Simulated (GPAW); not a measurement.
# N K ELNES/XANES of wurtzite (AlN)₁₋ₓ(ScN)ₓ at x = 0 from DFT, part 3 of 3

Aim: the N K edge in wurtzite (AlN)₁₋ₓ(ScN)ₓ at x = 0, one member of a composition series.

GPAW 26.7.0; X-ray absorption from dipole matrix elements to empty bands, plane-wave PAW PBE.

So far. Step 5 (Spectrum with XCH, N atom 2): Main maxima below 23 eV (height): 2.4 eV (1.92), 5.0 eV (2.27), 7.3 eV (2.10), 11.2 eV (0.69) and 21.1 eV (1.18). A K edge sees empty p states on the absorber. Step 5 (Spectrum with XCH, N atom 2): The total-energy difference is 407.25 eV. One term is added: -7.82 eV, since the hole is spin-paired here and a spin-polarised one costs that much less in the free atom (computed apart). The photon energy is then 399.43 eV.

## 7. Spectrum with XCH, Al atom 1

The holes are 5.0 Å apart. The excited electron is kept in the cell, where it fills the lowest empty states and screens the hole. After the field has converged, empty bands are computed with the density fixed and the dipole matrix elements are summed.

The absorber has 3 N at 1.89 Å and 1 N at 1.90 Å (tetrahedral).

File xas.py:

```python
import numpy as np
from ase import Atoms
from ase.parallel import parprint, paropen
from gpaw import GPAW, PW, FermiDirac, Mixer, MixerDif, setup_paths
from gpaw.test import gen
setup_paths.insert(0, '.')
gen('Al', name='fch1s', xcname='PBE', corehole=(1, 0, 1), write_xml=True)
from gpaw.mpi import world
world.barrier()

atoms = Atoms('AlNAlNAlNAlNAlNAlNAlNAlN',
    cell=[[6.224, 0, 0],
     [0, 5.390142, 0],
     [0, 0, 4.982]],
    scaled_positions=[[0, 0.9999669, 0.0009737],
     [0, 0.3331664, 0.1188775],
     [0, 0.3333383, 0.5009372],
     [0, 0.0000292, 0.6189926],
     [0.2499996, 0.4999702, 0.0009706],
     [0.2500186, 0.833165, 0.1188783],
     [0.2499996, 0.8333349, 0.500934],
     [0.2500187, 0.5000305, 0.6189935],
     [0.5, 0.9999765, 0.0009677],
     [0.5, 0.3331636, 0.1188783],
     [0.5, 0.3333287, 0.5009312],
     [0.5, 0.0000323, 0.6189929],
     [0.7500004, 0.4999702, 0.0009706],
     [0.7499814, 0.833165, 0.1188783],
     [0.7500004, 0.8333349, 0.500934],
     [0.7499813, 0.5000305, 0.6189935]],
    pbc=True)
atoms.calc = calc = GPAW(legacy_gpaw=True, mode=PW(500, force_complex_dtype=True), xc='PBE', setups={0: 'fch1s'},
    kpts={'size': (3, 3, 3), 'gamma': True}, occupations=FermiDirac(0.04),
    charge=-1, mixer=Mixer(0.1, 5, 50), maxiter=150,
    convergence={'density': 0.0001, 'eigenstates': 1e-6}, txt='scf.txt')
energy = atoms.get_potential_energy() + calc.get_reference_energy()
ef = calc.get_fermi_level()
out = dict(energy=energy, fermi=ef, forces=atoms.get_forces().tolist())
parprint(f'all-electron energy {energy:.4f} eV, Fermi level {ef:.4f} eV')
ev = np.array([[calc.get_eigenvalues(k, s) for k in range(len(calc.get_ibz_k_points()))] for s in range(calc.get_number_of_spins())])
out['homo'], out['lumo'], out['counts'] = ev[ev < ef].max(), ev[ev > ef].min(), sorted(set((ev < ef).sum((0, 2)).tolist()))
out['filled'] = (ev[:, 0] < ef).sum(1).tolist()

from ase.units import Ha
from gpaw.xas import dipole_matrix_elements
nb = int(calc.get_number_of_electrons() / 2) + 87
top, nb = nb, nb + 8 + nb // 12
nscf = calc.fixed_density(kpts={'size': (4, 4, 4), 'gamma': True}, nbands=nb,
    convergence={'bands': top, 'eigenstates': 5e-3}, maxiter=60, txt='nscf.txt')
cell = atoms.cell.array
ops = [cell.T @ U.T @ np.linalg.inv(cell.T) for U in nscf.wfs.kd.symmetry.op_scc]
filled = [32]  # bands filled in the ground state, by spin
E = np.arange(-6, 30, 0.1)
fwhm = np.interp(E, [4, 25], [0.9, 3.5])
Y, X, zero, highest = 0, 0, 1e9, 1e9
for spin in range(nscf.get_number_of_spins()):
    wfs = nscf.wfs
    mine = wfs.bd.get_slice()  # this rank's bands
    A = dipole_matrix_elements(wfs.setups[0])
    eps = np.zeros((wfs.kd.nibzkpts, nb))
    d = np.zeros((3, A.shape[1], wfs.kd.nibzkpts, nb), complex)
    for kpt in wfs.kpt_u:
        if kpt.s == spin and 0 in kpt.P_ani:
            eps[kpt.k, mine] = kpt.eps_n * Ha
            d[:, :, kpt.k, mine] = (kpt.weight * wfs.nspins / 2) ** 0.5 * np.inner(A, kpt.P_ani[0])
    world.sum(eps)
    world.sum(d)
    T = np.einsum('amkn,bmkn->abkn', d, d.conj()).real
    T = sum(np.einsum('ai,ijkn,bj->abkn', R, T, R) for R in ops) / len(ops)
    empty = np.ones_like(eps, bool) & (np.arange(nb) >= filled[spin])
    zero, highest = min(zero, eps[empty].min()), min(highest, eps[:, top - 1].min())
    lines = [(eps, T, empty)] if spin == 0 else lines + [(eps, T, empty)]
for eps, T, empty in lines:
    f = np.einsum('aakn->akn', T).reshape(3, -1)
    x = eps.ravel() - zero
    w = np.interp(x, E, fwhm) / 2.35482
    g = np.exp(-0.5 * ((E[:, None] - x) / w) ** 2) / (w * (2 * np.pi) ** 0.5)
    Y = Y + (f * empty.ravel()) @ g.T
    X = X + (f * ~empty.ravel()) @ g.T
out.update(E=E.round(2).tolist(), xas=Y.tolist(), xes=X.tolist(), zero=zero, valid=highest - zero, nk=len(eps), nb=nb)
for i in range(0, len(E), 10):
    parprint(f'{E[i]:7.2f}', *(f'{v:10.3e}' for v in Y[:, i]))
import json
with paropen('out.json', 'w') as f:
    json.dump(out, f)
```

Command:

```sh
$ OMP_NUM_THREADS=1 mpirun -n 4 gpaw python xas.py
```

Numbers of over 12 decimals in the logs are rounded to 6 here.

Log:

```text
Input parameters:
  charge: -1
  convergence: {density: 0.0001,
                eigenstates: 1e-06}
  kpts: {gamma: True,
         size: (3, 3, 3)}
  maxiter: 150
  mixer: {backend: pulay,
          beta: 0.1,
          method: separate,
          nmaxold: 5,
          weight: 50}
  mode: {ecut: 500.0,
         force_complex_dtype: True,
         name: pw}
  occupations: {fixmagmom: False,
[...]
*p    :     0.565617
*d    :     0.000000
--------------------------------

Diagonalizing with gridspacing h=0.050

state   all-electron     PAW
-------------------------------
3s:      -0.681863    -0.682021
3p:      -0.434383    -0.434559
*d:                   -0.135907
*f:                   -0.021975
-------------------------------
all-electron energy -63221.3278 eV, Fermi level 11.1496 eV
[...]
28.00  5.997e-06  5.892e-06  6.754e-06
  29.00  5.268e-06  5.357e-06  5.126e-06
[key lines of the parts left out:]
Converged after 15 iterations.
Dipole moment: (-0.000000, 4.575716, -7.240461) |e|*Ang
Free energy:   -120.382796
Fermi level: 11.14961
```

The job ended after 40 s (4 MPI ranks of AMD EPYC 9B45 (Zen 5), shared host; peak memory 0.38 GiB; 2.6 min of CPU time).

The Al K spectrum, Al atom 1, excited-electron core hole (neutral cell) (energy from the bottom of the conduction band, which holds the excited electron; intensity scaled to a mean of 1 over the first 20 eV; polarised curves are means over the symmetry-equivalent atoms):

```
E (eV)  isotropic  ε ⊥ c  ε ∥ c
  -2.0       0.00   0.00   0.00
  -1.4       0.00   0.00   0.00
  -0.8       0.00   0.00   0.00
  -0.2       0.00   0.00   0.01
   0.4       0.12   0.09   0.17
   1.0       0.77   0.71   0.89
   1.6       1.63   1.66   1.55
   2.2       1.36   1.33   1.42
   2.8       0.79   0.67   1.04
   3.4       0.57   0.44   0.83
   4.0       0.71   0.48   1.18
   4.6       1.03   0.77   1.55
   5.2       1.28   1.07   1.70
   5.8       1.57   1.57   1.56
   6.4       2.15   2.65   1.16
   7.0       2.31   3.05   0.84
   7.6       1.62   2.05   0.76
   8.2       1.05   1.17   0.81
   8.8       0.93   0.86   1.05
   9.4       0.98   0.79   1.36
  10.0       1.04   0.84   1.45
  10.6       1.05   0.88   1.41
  11.2       0.98   0.81   1.31
  11.8       0.82   0.68   1.08
  12.4       0.63   0.55   0.79
  13.0       0.53   0.49   0.61
  13.6       0.54   0.52   0.59
  14.2       0.59   0.57   0.65
  14.8       0.63   0.60   0.69
  15.4       0.66   0.63   0.72
  16.0       0.73   0.71   0.79
  16.6       0.87   0.86   0.89
  17.2       1.01   1.04   0.96
  17.8       1.11   1.19   0.95
  18.4       1.11   1.23   0.87
  19.0       1.03   1.16   0.76
  19.6       0.90   1.02   0.67
  20.2       0.77   0.85   0.60
  20.8       0.65   0.70   0.55
  21.4       0.55   0.58   0.49
  22.0       0.48   0.50   0.44
  22.6       0.43   0.44   0.41
  23.2       0.42   0.41   0.42
  23.8       0.44   0.42   0.48
```

Main maxima below 23 eV (height): 1.7 eV (1.67), 6.8 eV (2.37), 10.4 eV (1.06) and 18.1 eV (1.12). 

The total-energy difference is 1573.89 eV. One term is added: -13.99 eV, since the hole is spin-paired here and a spin-polarised one costs that much less in the free atom (computed apart). The photon energy is then 1559.90 eV. The tabulated edge of the element is 1559 eV. The functional leaves an error of a few eV in such absolute values.

## 8. Outcome

```json
{
 "absorber and edge": "N K, atom 2 of the ground-state input (counted from 1)",
 "surroundings": "3 Al at 1.89 Å and 1 Al at 1.90 Å (tetrahedral)",
 "highest intensity below 16 eV": "5.0 eV above the zero, height 2.27",
 "photon energy of the zero, with the added terms": "399.4 eV (raw 407.3 eV; uncertain by a few eV)"
}
```

**Reading.** The N K edge of atom 2, with 3 Al at 1.89 Å and 1 Al at 1.90 Å (tetrahedral), has its highest intensity of the first 16 eV at 5.0 eV above the zero, near 404 eV in photon energy (uncertain by a few eV), 2.3 times the mean level of the first 20 eV (Gaussian full width 0.9 eV up to 4 eV, rising linearly to 3.5 eV at 25 eV). At the N K edge of atom 2 polarisation matters most near 4.6 eV, where the curves differ by 0.9 on this scale. The holes are only 5.0 Å apart, so the shape is probably not converged with cell size; no larger cell was run here. The mesh is coarse (0.32 Å⁻¹ between points), so small maxima may be mesh ripples.

[Banner, clock and machine lines of the logs are left out without a mark of their own.]

[Logs are printed without paths, hosts, clocks, repeated set-up lines and the standing remarks that a program may print on its own settings, such as how far it seeks lower states.]

[Hosts, paths, dates, database ids (printed as entryN), source tags and the programs' standing remarks are cut or masked in the printed files.]

[Lists of maxima count a maximum above −3 eV only where it reaches 4 % of the highest in the window and stands out from its surroundings by 2 % of it (1.5 % where it reaches 55 %); shoulders and weaker maxima are passed over, and of the rest the first, up to two pre-edge ones and the few strongest are named.]
